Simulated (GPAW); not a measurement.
Entries from a set of simulations; values are calculated unless marked as measured.

## Ti2NOS MXene monolayer: work function by functional and basis

The cell holds 5 atoms: 1 S, 2 Ti, 1 N and 1 O. Cell: a = 3.051 Å, b = 3.051 Å, c = 22.982 Å, α = 90.0°, β = 90.0°, γ = 120.0°. Vacuum lies along c.

| Item | Value |
| --- | --- |
| method | GPAW, PAW setups; slab in vacuum (and 2 further levels or steps) |
| program | GPAW 26.7.0 |
| settings of one run | mode pw, cutoff 500 eV, PBE, k mesh (12, 12), fermi-dirac smearing, smearing width 0.05 eV, nbands 160, dipole on, probe 6.8 Å, vac 9 Å |
| cost | 9 runs, 47 min in all on 1 thread of Arm Neoverse V1, shared host (the runs of this entry) |
| notes | This run has no spin polarisation, although Ti can carry a moment. The cell holds an odd number of electrons, so without spin polarisation it must come out metallic and without a moment, whatever its true state. The layer’s cell and atoms come from the relaxation; spin-orbit coupling and temperature are left out. |
| work function, upper and lower face | 5.673 and 5.596 eV |
| dipole along the normal | -0.00374 e Å |

With plane waves and PBE the work function is 5.67 eV on the upper face and 5.60 eV on the lower. The two faces differ by 0.077 eV, the step that the slab's dipole makes (e p/(ε0 A) gives 0.084 eV), so the dipole layer is needed.

[Hosts, paths, dates, database ids (printed as entryN), source tags and the programs' standing remarks are cut or masked in the printed files.]
